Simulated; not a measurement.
# Scatterers in a linear Ag chain, part 2 of 6

Which defect blocks the current most, and in which spin?

DFT LDA, plane waves, PAW; relaxation of a chain's period (the session's first sound run).

So far. Step 2 (The relaxed wire): The cell's length comes to 2.544 Å with no moment.

## (3) The wire at its relaxed period

This step: DFT LDA, plane waves, PAW; channels and complex bands of a perfect chain.

At the relaxed period the Bloch states of the perfect chain are found at each energy: those that move forward count the open channels, and those that decay describe how a disturbance dies away inside the wire itself. An energy step of 0.035 eV is under the 0.039 eV that the program asks for its thermal average at 300 K.

input.yaml reads:

```yaml
crystal:
  lattice:
    - [7.5, 0.0, 0.0]
    - [0.0, 7.5, 0.0]
    - [0.0, 0.0, 2.544034677]
  atoms:
    - { symbol: Ag, position: [0.5, 0.5, 0.0] }
kpoints:
  mp_grid: { grid: [1, 1, 32] }
scf:
  occupations: { method: fermi_dirac, width: 0.05 }
hamiltonian:
  xc: lda
output:
  transmission:
    e_range: [-2, 2]
    de: 0.035
    kmesh: [1, 1]
    reduced_basis: true
    leads: [[0, 0]]
```

Run with:

```sh
$ dft run input.yaml --threads 4 --pin off --max-ram 8192MiB --backend cpu --events-out ev --progress --plain --runs-dir out
```

Numbers of over 12 decimals in the logs are rounded to 6 here.

The program printed:

```text
[...]
Crystal: 1 atoms, lattice volume = 143.102 Å³
Basis set: ecut = 420 eV, 2817 PW (Γ)
Bands: 14, of which v1, the nominal top of the filled ones, is band 10 counted from 1 (9 counted from 0)
Symmetry: 16 space group operations
[...]
k-points: 17 of 32
[...]
SCF iter   1: F=—  HF=-7456.128379 eV  |F-HF|=—  |Δ(HF+E_count)|=         —  Δρ=2.40e-3  dr2=6.98e-3  ethr=1.77e-3  ⟨swp⟩=5.3  Hψ=1214  notcnv=0
[...]
SCF iter   6: F=-7456.130395 eV  HF=-7456.130395 eV  |F-HF|=2.00e-10  |Δ(HF+E_count)|=   3.94e-9  Δρ=9.43e-7  dr2=9.52e-10  ethr=1.79e-10  ⟨swp⟩=3.1  Hψ=779  notcnv=0
SCF 1 converged in 6 iterations: F = -7456.130395 eV  dr2 = 9.52e-10
[...]
transmission: 4 of 24 steps passed
transmission: 8 of 24 steps passed
[...]
transmission: 24 of 24 steps passed
SCF converged after 6 iterations
Free energy (F): -7456.130395 eV
[...]
Internal energy: -7456.125928 eV  (E = F + TS)
E sigma→0 (E₀):  -7456.128161 eV
Entropy (-TS):   -0.004467 eV (-4.467 meV/atom)
Fermi energy:    -2.938853 eV
[...]
--- Band table (eV; the first three rows and the last of 17) ---
  k-point 0: bands = [... 6 lower, -5.7035, -4.5959, -4.5959, -4.1162, 0.4075, 0.4075, 2.1418, 3.2732]
  k-point 1: bands = [... 6 lower, -5.6996, -4.6253, -4.6253, -4.0997, 0.4452, 0.4452, 2.1634, 3.2949]
  k-point 2: bands = [... 6 lower, -5.6880, -4.7101, -4.7101, -4.0498, 0.5557, 0.5557, 2.2283, 3.3601]
  k-point 16: bands = [... 6 lower, -5.2851, -5.2846, -4.4017, 1.2075, 3.5214, 6.0699, 6.0699, 7.6170]
--- Transmission ---
  basis      : 497 plane waves across, 4 finite elements along
  points     : 1, standing for a mesh of 1 x 1
  filling    : by the input's occupations and mesh, since the crystals that have channels conduct as metals do. If one of these is a semiconductor, that mesh has misplaced its level
  energies   : 115 from -2.000000 to 1.990000 eV about the Fermi level, 0.035000 eV apart; the leads are filled to 0.000000 eV, and channels, transmission and decay are at -0.005000 eV
  crystal 0  : Ag1, at the sites [0, 0], period 2.5440 Å: whole cells are its period
    offset         : up to 0.0000 Å between an atom of the period and one for which it stands
    filled         : 0.3 meV under the level at which it is neutral
    channels       : 1.000000e0 a spin
    conductance    : 1.3774e14 S/m² at 300 K; may be off by some 0.0 % by where its bands' edges are placed, 0.0 % from the distance to neutral
```

The job ended after 7.6 s (4 threads of Arm Neoverse V2, shared host; peak memory 0.42 GiB).

The column dr2 measures how far the density is from self-consistency, as an energy; F and HF (Harris–Foulkes) agree once it is small.

This step gave:

| Item | Value |
| --- | --- |
| energy at zero smearing | -7456.1282 eV |
| channels at the energy nearest the Fermi level, one spin | 1 |
| conductance of the lead as this run defines it | 1.0000 G₀ |
| band gap | 0 eV |

The open channels of the lead, one spin by energy, zero at the Fermi level:

| energy (eV) | open channels of the lead, one spin |
| --- | --- |
| -2.000 | 3 |
| -1.895 | 3 |
| -1.790 | 3 |
| -1.685 | 3 |
| -1.615 | 1 |
| -1.510 | 1 |
| -1.405 | 0 |
| -1.300 | 0 |
| -1.195 | 0 |
| -1.090 | 1 |
| -0.985 | 1 |
| -0.915 | 1 |
| -0.810 | 1 |
| -0.705 | 1 |
| -0.600 | 1 |
| -0.495 | 1 |
| -0.390 | 1 |
| -0.285 | 1 |
| -0.215 | 1 |
| -0.110 | 1 |
| -0.005 | 1 |
| 0.100 | 1 |
| 0.205 | 1 |
| 0.310 | 1 |
| 0.415 | 1 |
| 0.485 | 1 |
| 0.590 | 1 |
| 0.695 | 1 |
| 0.800 | 1 |
| 0.905 | 1 |
| 1.010 | 1 |
| 1.115 | 1 |
| 1.185 | 1 |
| 1.290 | 1 |
| 1.395 | 1 |
| 1.500 | 1 |
| 1.605 | 1 |
| 1.710 | 1 |
| 1.815 | 1 |
| 1.885 | 1 |

The slowest values at each energy, most degenerate partners merged, listed up to 1.5 1/Å. The Im kz of the slowest decaying states by energy, zero at the Fermi level:

```csv
energy (eV),decay 1 (Å⁻¹),decay 2 (Å⁻¹),decay 3 (Å⁻¹),decay 4 (Å⁻¹)
-2.000,0.553,0.624,0.624,1.40
-1.790,0.476,0.750,0.750,1.38
-1.615,0.0915,0.402,0.828,0.828
-1.405,0.112,0.217,0.288,0.902
-1.195,0.0798,0.241,0.284,0.962
-0.985,0.322,0.332,1.01,1.01
-0.810,0.362,0.377,1.05,1.05
-0.600,0.392,0.434,1.09,1.09
-0.390,0.415,0.483,1.12,1.12
-0.215,0.430,0.520,1.15,1.15
-0.005,0.444,0.560,1.17,1.17
0.205,0.454,0.596,1.16,1.20
0.415,0.461,0.629,1.14,1.20
0.590,0.464,0.653,1.12,1.19
0.800,0.465,0.680,1.09,1.17
1.010,0.462,0.705,1.06,1.15
1.185,0.458,0.724,1.04,1.14
1.395,0.449,0.745,1.01,1.12
1.605,0.437,0.764,0.981,1.10
1.815,0.422,0.781,0.951,1.08
```

By hand: the program gives 1.3774 × 10^14 S/m² over the cell's cross-section of 56.25 Å² = 5.625 × 10^-19 m², so one cell conducts 7.748 × 10^-5 S. Divided by G0 = 2e²/h = 7.748 × 10^-5 S this is 1.000 G0, a resistance of 12.9 kΩ.

At the computed energy nearest the Fermi level there are 1 channel a spin, and the thermal average gives 1.000 G₀.

## (4) Relaxing the junction, 13 atoms, spin none

This step: DFT LDA, plane waves, PAW; relaxation of a junction in a chain, ends held.

System of this step: linear Ag chain, S placed at the side, bridge site. The cell holds 13 atoms: 12 Ag and 1 S. Cell: a = 7.500 Å, b = 7.500 Å, c = 30.528 Å, α = 90.0°, β = 90.0°, γ = 90.0°. Regions: held atoms, 7 atoms (7 Ag); free atoms, 6 atoms (5 Ag and 1 S). Vacuum lies along a and b. The structure's axis is c.

6 atoms at the defect are free to relax, while 7 stay where the perfect chain has them, so that the ends still repeat as a lead.

input.yaml reads:

```yaml
crystal:
  lattice:
    - [7.5, 0.0, 0.0]
    - [0.0, 7.5, 0.0]
    - [0.0, 0.0, 30.5284161237]
  atoms:
    - { symbol: Ag, position: [0.5, 0.5, 0.0] }
    - { symbol: Ag, position: [0.5, 0.5, 0.083333333] }
    - { symbol: Ag, position: [0.5, 0.5, 0.166666667] }
    - { symbol: Ag, position: [0.5, 0.5, 0.25] }
    - { symbol: Ag, position: [0.5, 0.5, 0.333333333] }
    - { symbol: Ag, position: [0.5, 0.5, 0.416666667] }
    - { symbol: Ag, position: [0.5, 0.5, 0.5] }
    - { symbol: Ag, position: [0.5, 0.5, 0.583333333] }
    - { symbol: Ag, position: [0.5, 0.5, 0.666666667] }
    - { symbol: Ag, position: [0.5, 0.5, 0.75] }
    - { symbol: Ag, position: [0.5, 0.5, 0.833333333] }
    - { symbol: Ag, position: [0.5, 0.5, 0.916666667] }
    - { symbol: S, position: [0.5, 0.768731101, 0.544171961] }
kpoints:
  mp_grid: { grid: [1, 1, 2] }
scf:
  occupations: { method: fermi_dirac, width: 0.05 }
hamiltonian:
  xc: lda
relax:
  constraints: [{ sites: [0, 1, 2, 3, 9, 10, 11] }]
  f_tol: 0.03
  max_steps: 40
```

The program printed:

```text
[...]
Crystal: 13 atoms, lattice volume = 1717.223 Å³
Basis set: ecut = 420 eV, 33703 PW (Γ)
Bands: 141, of which v1, the nominal top of the filled ones, is band 117 counted from 1 (116 counted from 0)
Symmetry: 2 space group operations
[...]
k-points: 2
[...]
SCF iter   1: F=—  HF=-90342.863409 eV  |F-HF|=—  |Δ(HF+E_count)|=         —  Δρ=3.36e-3  dr2=2.88e-1  ethr=1.77e-3  ⟨swp⟩=7.5  Hψ=1154  notcnv=0  defer=12
[...]
SCF iter   7: F=-90342.834907 eV  HF=-90342.834908 eV  |F-HF|=1.57e-6  |Δ(HF+E_count)|=   3.52e-6  Δρ=9.25e-6  dr2=3.51e-6  ethr=9.62e-9  ⟨swp⟩=4.0  Hψ=890  notcnv=0
SCF 1 converged in 7 iterations: F = -90342.834907 eV  dr2 = 3.51e-6
[...]
relax step   1: F+E_penalty+E_count = -90342.83490666 eV  Δ(F+E_penalty+E_count) = +0.000e0 eV  max|allowed force component| = 1.736e0 eV/Å  Δτ_max = 0.0000 Å  (7 SCF iters, dr2 threshold 2.25e-5 eV, accepted)
[...]
SCF iter   6: F=-90343.069736 eV  HF=-90343.069746 eV  |F-HF|=9.56e-6  |Δ(HF+E_count)|=   5.11e-7  Δρ=1.90e-5  dr2=1.44e-5  ethr=2.99e-8  ⟨swp⟩=4.0  Hψ=895  notcnv=0
SCF 2 converged in 6 iterations: F = -90343.069736 eV  dr2 = 1.44e-5
relax step   2: F+E_penalty+E_count = -90343.06973650 eV  Δ(F+E_penalty+E_count) = -2.348e-1 eV  max|allowed force component| = 6.094e-1 eV/Å  Δτ_max = 0.1780 Å  (6 SCF iters, dr2 threshold 1.00e-4 eV, accepted)
SCF iter   1: F=—  HF=-90343.224012 eV  |F-HF|=—  |Δ(HF+E_count)|=         —  Δρ=2.35e-3  dr2=1.15e-1  ethr=5.00e-4  ⟨swp⟩=5.0  Hψ=718  notcnv=0  defer=26
[...]
SCF iter   6: F=-90343.193395 eV  HF=-90343.193408 eV  |F-HF|=1.33e-5  |Δ(HF+E_count)|=   5.23e-6  Δρ=1.73e-5  dr2=1.56e-5  ethr=9.92e-9  ⟨swp⟩=4.0  Hψ=896  notcnv=0
SCF 3 converged in 6 iterations: F = -90343.193395 eV  dr2 = 1.56e-5
[...]
relax step   3: F+E_penalty+E_count = -90343.19339510 eV  Δ(F+E_penalty+E_count) = -1.237e-1 eV  max|allowed force component| = 2.321e-1 eV/Å  Δτ_max = 0.1952 Å  (6 SCF iters, dr2 threshold 2.32e-5 eV, accepted)
[... from here on, the SCF cycles and remarks between the steps are left out ...]
relax step   4: F+E_penalty+E_count = -90343.31451664 eV  Δ(F+E_penalty+E_count) = -1.211e-1 eV  max|allowed force component| = 2.793e-1 eV/Å  Δτ_max = 0.1959 Å  (7 SCF iters, dr2 threshold 6.64e-6 eV, accepted)
relax step   5: F+E_penalty+E_count = -90343.38263142 eV  Δ(F+E_penalty+E_count) = -6.811e-2 eV  max|allowed force component| = 2.018e-1 eV/Å  Δτ_max = 0.1949 Å  (6 SCF iters, dr2 threshold 1.13e-5 eV, accepted)
relax step   6: F+E_penalty+E_count = -90343.40454483 eV  Δ(F+E_penalty+E_count) = -2.191e-2 eV  max|allowed force component| = 5.627e-2 eV/Å  Δτ_max = 0.1644 Å  (6 SCF iters, dr2 threshold 2.13e-5 eV, accepted)
relax step   7: F+E_penalty+E_count = -90343.40717765 eV  Δ(F+E_penalty+E_count) = -2.633e-3 eV  max|allowed force component| = 1.494e-2 eV/Å  Δτ_max = 0.1009 Å  (7 SCF iters, accepted)
relax step   8: F+E_penalty+E_count = -90343.40778886 eV  Δ(F+E_penalty+E_count) = -6.112e-4 eV  max|allowed force component| = 1.906e-2 eV/Å  Δτ_max = 0.0511 Å  (7 SCF iters, accepted)
relax step   9: F+E_penalty+E_count = -90343.40874623 eV  Δ(F+E_penalty+E_count) = -9.574e-4 eV  max|allowed force component| = 7.835e-2 eV/Å  Δτ_max = 0.1664 Å  (9 SCF iters, accepted)
relax step  10: F+E_penalty+E_count = -90343.40996738 eV  Δ(F+E_penalty+E_count) = -1.221e-3 eV  max|allowed force component| = 5.573e-2 eV/Å  Δτ_max = 0.0531 Å  (5 SCF iters, dr2 threshold 6.14e-6 eV, accepted)
relax step  11: F+E_penalty+E_count = -90343.41187994 eV  Δ(F+E_penalty+E_count) = -1.913e-3 eV  max|allowed force component| = 5.328e-2 eV/Å  Δτ_max = 0.0967 Å  (6 SCF iters, dr2 threshold 1.57e-6 eV, accepted)
relax step  12: F+E_penalty+E_count = -90343.41320162 eV  Δ(F+E_penalty+E_count) = -1.322e-3 eV  max|allowed force component| = 2.257e-1 eV/Å  Δτ_max = 0.1961 Å  (8 SCF iters, dr2 threshold 1.44e-6 eV, accepted)
relax step  13: F+E_penalty+E_count = -90343.41721331 eV  Δ(F+E_penalty+E_count) = -4.012e-3 eV  max|allowed force component| = 1.618e-1 eV/Å  Δτ_max = 0.0630 Å  (4 SCF iters, dr2 threshold 4.66e-5 eV, accepted)
relax step  14: F+E_penalty+E_count = -90343.42941382 eV  Δ(F+E_penalty+E_count) = -1.220e-2 eV  max|allowed force component| = 3.354e-1 eV/Å  Δτ_max = 0.1667 Å  (6 SCF iters, dr2 threshold 1.35e-5 eV, accepted)
relax step  15: F+E_penalty+E_count = -90343.48863967 eV  Δ(F+E_penalty+E_count) = -5.923e-2 eV  max|allowed force component| = 3.309e-1 eV/Å  Δτ_max = 0.1948 Å  (7 SCF iters, dr2 threshold 5.78e-5 eV, accepted)
relax step  16: F+E_penalty+E_count = -90343.61527572 eV  Δ(F+E_penalty+E_count) = -1.266e-1 eV  max|allowed force component| = 4.705e-1 eV/Å  Δτ_max = 0.1948 Å  (7 SCF iters, dr2 threshold 1.00e-4 eV, accepted)
relax step  17: F+E_penalty+E_count = -90343.78253693 eV  Δ(F+E_penalty+E_count) = -1.673e-1 eV  max|allowed force component| = 2.813e-1 eV/Å  Δτ_max = 0.1991 Å  (7 SCF iters, dr2 threshold 1.00e-4 eV, accepted)
relax step  18: F+E_penalty+E_count = -90343.79945431 eV  Δ(F+E_penalty+E_count) = -1.692e-2 eV  max|allowed force component| = 7.651e-1 eV/Å  Δτ_max = 0.1948 Å  (7 SCF iters, dr2 threshold 2.83e-5 eV, accepted)
relax step  19: F+E_penalty+E_count = -90343.86055593 eV  Δ(F+E_penalty+E_count) = -6.110e-2 eV  max|allowed force component| = 8.599e-2 eV/Å  Δτ_max = 0.1949 Å  (6 SCF iters, dr2 threshold 1.00e-4 eV, accepted)
relax step  20: F+E_penalty+E_count = -90343.86511301 eV  Δ(F+E_penalty+E_count) = -4.557e-3 eV  max|allowed force component| = 3.609e-2 eV/Å  Δτ_max = 0.1439 Å  (8 SCF iters, accepted)
relax step  21: F+E_penalty+E_count = -90343.86684664 eV  Δ(F+E_penalty+E_count) = -1.734e-3 eV  max|allowed force component| = 3.195e-2 eV/Å  Δτ_max = 0.0866 Å  (7 SCF iters, accepted)
SCF iter   1: F=—  HF=-90343.871391 eV  |F-HF|=—  |Δ(HF+E_count)|=         —  Δρ=9.13e-4  dr2=1.08e-2  ethr=5.03e-5  ⟨swp⟩=4.5  Hψ=775  notcnv=0  defer=26
[...]
SCF iter   7: F=-90343.867441 eV  HF=-90343.867441 eV  |F-HF|=6.77e-9  |Δ(HF+E_count)|=   1.10e-8  Δρ=1.48e-6  dr2=5.40e-8  ethr=4.27e-11  ⟨swp⟩=4.0  Hψ=894  notcnv=0
SCF 22 converged in 7 iterations: F = -90343.867441 eV  dr2 = 5.40e-8
relax step  22: F+E_penalty+E_count = -90343.86744077 eV  Δ(F+E_penalty+E_count) = -5.941e-4 eV  max|allowed force component| = 1.480e-2 eV/Å  Δτ_max = 0.0757 Å  (7 SCF iters, accepted)
SCF converged after 7 iterations
Free energy (F): -90343.867441 eV
[...]
Internal energy: -90343.832814 eV  (E = F + TS)
E sigma→0 (E₀):  -90343.850127 eV
Entropy (-TS):   -0.034627 eV (-2.664 meV/atom)
Fermi energy:    -2.738604 eV
[...]
--- Forces (eV/Å), atoms counted from 1 ---
  atom   1  Ag     0.00000000    -0.00018746     0.00043182
  atom   2  Ag    -0.00000000     0.00004820    -0.00337077
  atom   3  Ag     0.00000000     0.00127151     0.02172201
  atom   4  Ag     0.00000000    -0.00184845     0.55366228
  atom   5  Ag     0.00000000     0.00074940     0.00621305
  atom   6  Ag    -0.00000000    -0.00180727    -0.00274499
  atom   7  Ag    -0.00000000    -0.01107767    -0.00648462
  atom   8  Ag     0.00000000     0.00307027     0.01480356
  atom   9  Ag     0.00000000    -0.00313895     0.00383342
  atom  10  Ag    -0.00000000    -0.00452574    -0.56403567
  atom  11  Ag    -0.00000000     0.00508821    -0.02104494
  atom  12  Ag     0.00000000    -0.00003645     0.00241817
  atom  13  S     -0.00000000     0.01244036    -0.00541003
  max |Σ_I F_I| component: 4.59e-5 eV/Å
--- Relaxed structure (22 steps of the walk, 22 accepted, 0 SCFs on fresh bases) ---
  F+E_penalty+E_count = -90343.86744077 eV   max|allowed force component| = 1.480e-2 eV/Å
  atoms:
    - { symbol: Ag, position: [0.5, 0.5, 0.0] }
    - { symbol: Ag, position: [0.5, 0.5, 0.083333] }
    - { symbol: Ag, position: [0.5, 0.5, 0.166667] }
    - { symbol: Ag, position: [0.5, 0.5, 0.250000] }
    - { symbol: Ag, position: [0.5, 0.504622, 0.337709] }
    - { symbol: Ag, position: [0.5, 0.511510, 0.425397] }
    - { symbol: Ag, position: [0.5, 0.303864, 0.500037] }
    - { symbol: Ag, position: [0.5, 0.511637, 0.574580] }
    - { symbol: Ag, position: [0.5, 0.514996, 0.662272] }
    - { symbol: Ag, position: [0.5, 0.5, 0.750000] }
    - { symbol: Ag, position: [0.5, 0.5, 0.833333] }
    - { symbol: Ag, position: [0.5, 0.5, 0.916667] }
    - { symbol: S, position: [0.5, 0.606607, 0.500028] }
```

Elapsed: 2.1 min, on 4 threads; peak memory 2.2 GiB.

Step by step:

```
step  energy less that of the first step (eV)  largest force component (eV/Å)
   1                                   0.0000                          1.7363
   2                                  -0.2348                          0.6094
   3                                  -0.3585                          0.2321
   4                                  -0.4796                          0.2793
   5                                  -0.5477                          0.2018
   6                                  -0.5696                          0.0563
   7                                  -0.5723                          0.0149
   8                                  -0.5729                          0.0191
   9                                  -0.5738                          0.0784
  10                                  -0.5751                          0.0557
  11                                  -0.5770                          0.0533
  12                                  -0.5783                          0.2257
  13                                  -0.5823                          0.1618
  14                                  -0.5945                          0.3354
  15                                  -0.6537                          0.3309
  16                                  -0.7804                          0.4705
  17                                  -0.9476                          0.2813
  18                                  -0.9645                          0.7651
  19                                  -1.0256                          0.0860
  20                                  -1.0302                          0.0361
  21                                  -1.0319                          0.0320
  22                                  -1.0325                          0.0148
```

Forces are held to the 2 operations that the run works with; a distortion that breaks them can't arise in this run.

The atoms that moved most (Å):

```
atom     dx      dy      dz  length
 S13  0.000  -1.216  -1.348   1.815
 Ag7  0.000  -1.471   0.001   1.471
 Ag8  0.000   0.087  -0.267   0.281
 Ag6  0.000   0.086   0.267   0.280
 Ag9  0.000   0.112  -0.134   0.175
 Ag5  0.000   0.035   0.134   0.138
```

This step gave:

```
energy at zero smearing : -90343.8501 eV
```

The largest force component on a free atom ends at 0.015 eV/Å, under the limit of 0.03. S ends nearest to Ag at 2.27 Å, Ag at 2.38 Å and Ag at 2.39 Å. 1 atom of the wire itself, hydrogen apart, moved by over 0.45 Å, up to 1.47 Å.

(Continued in part 3 of 6.)

[Logs are printed without paths, hosts, clocks, repeated set-up lines and the standing remarks that a program may print on its own settings, such as how far it seeks lower states.]

[Hosts, paths, dates, database ids (printed as entryN), source tags and the programs' standing remarks are cut or masked in the printed files.]
